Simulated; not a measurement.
## CsSbSe3 (model cell, started as cubic perovskite with Sb in the octahedra), mode at Γ of 30.2i cm⁻¹, pattern of space group no. 6: energy from the parent against largest atomic shift, fitted and tested on a withheld row

System: CsSbSe3 (model cell, started as cubic perovskite with Sb in the octahedra), mode at Γ of 30.2i cm⁻¹, pattern of space group no. 6, 1 Cs, 1 Sb and 3 Se in the cell. Cell as run: a = 4.074, b = 6.327, c = 6.327 Å, angles 76.6, 90.0, 90.0°, 5 atoms. From the study “CsSbSe3 in Amm2, a phase reached by a soft mode: following an unstable mode”.

Method: DFT PBEsol, scalar-relativistic, plane waves, PAW; PAW set soft_1. Settings shared by all rows: cutoff 420 eV, Methfessel-Paxton occupations, smearing width 0.2 eV. How so shallow a well moves with the k mesh was not tested. Each path keeps the symmetry of its pattern, so a lower phase may lie along a pattern not tried. Spin-orbit coupling is left out, which can matter for the heavy elements here. The starting cell was built on a prototype and not taken from a measurement, so the phase need not exist.

The table, with one value held back:

```
largest atomic shift (Å)  energy from the parent (meV/atom)
                       0                              0.000
                    0.04                             -0.061
                    0.08                                  ?
                    0.14                             -0.561
                    0.22                             -0.768
                    0.32                              0.509
                    0.45                              7.902
```

Q: What energy from the parent should the row at largest atomic shift = 0.08 Å hold? Fit a suitable law to the other rows.

**Law.** Measured from the parent, where it is zero, the energy is expanded in even powers of the amplitude, as for a mode whose two signs are alike. In symbols, E = c2 u² + c4 u⁴ + c6 u⁶, with energy from the parent in meV/atom.

**Fit.** Least squares on 5 rows gives c2 = -36.505, c4 = 438.271 and c6 = -322.476.

```
largest atomic shift (Å)  computed      fit  computed − fit
                    0.04    -0.061  -0.0573         -0.0037
                    0.14    -0.561  -0.5496         -0.0114
                    0.22    -0.768  -0.7767          0.0087
                    0.32     0.509   0.5112         -0.0022
                    0.45     7.902   7.9018          0.0002
```

The quadratic term is negative, so the parent is unstable along this mode; the fit's minimum lies at u = 0.209 Å, 0.785 meV/atom down.

**Prediction.** At largest atomic shift = 0.08 Å the law predicts -0.2158 meV/atom. The computed value is -0.227 meV/atom, 0.0112 below the prediction. The row lies between fitted rows, so this is an interpolation. The miss is 1.7 times the rms residual of the fit, 0.0067.

Wall times in the study that this comes from, which may hold more runs than are used here (PBEsol, CsSbSe3, cutoff 420 eV), all on 8 threads of Arm Neoverse V2, shared host:

| run | atoms | k-mesh | q-mesh | runs | wall time |
| --- | --- | --- | --- | --- | --- |
| SCF | 5 | 4×4×4 to 8×8×8 | – | 33 | 0.81 to 17 s each |
| cell relaxation | 5 | 4×4×4 to 9×9×9 | – | 9 | 3.1 s to 4.6 min each |
| DFPT phonons | 5 | 10×6×6 to 9×9×9 | various | 5 | 54 s to 4.2 min each |
| SCF | 10 | 8×8×4 | – | 8 | 8.8 to 13 s each |
| cell relaxation | 10 | 8×8×4 | – | 2 | 23 to 61 s each |
| DFPT phonons | 10 | 8×8×4 | – | 1 | 9.1 min |

[Logs are printed without paths, hosts, clocks, repeated set-up lines and the standing remarks that a program may print on its own settings, such as how far it seeks lower states.]

[Hosts, paths, dates, database ids (printed as entryN), source tags and the programs' standing remarks are cut or masked in the printed files.]
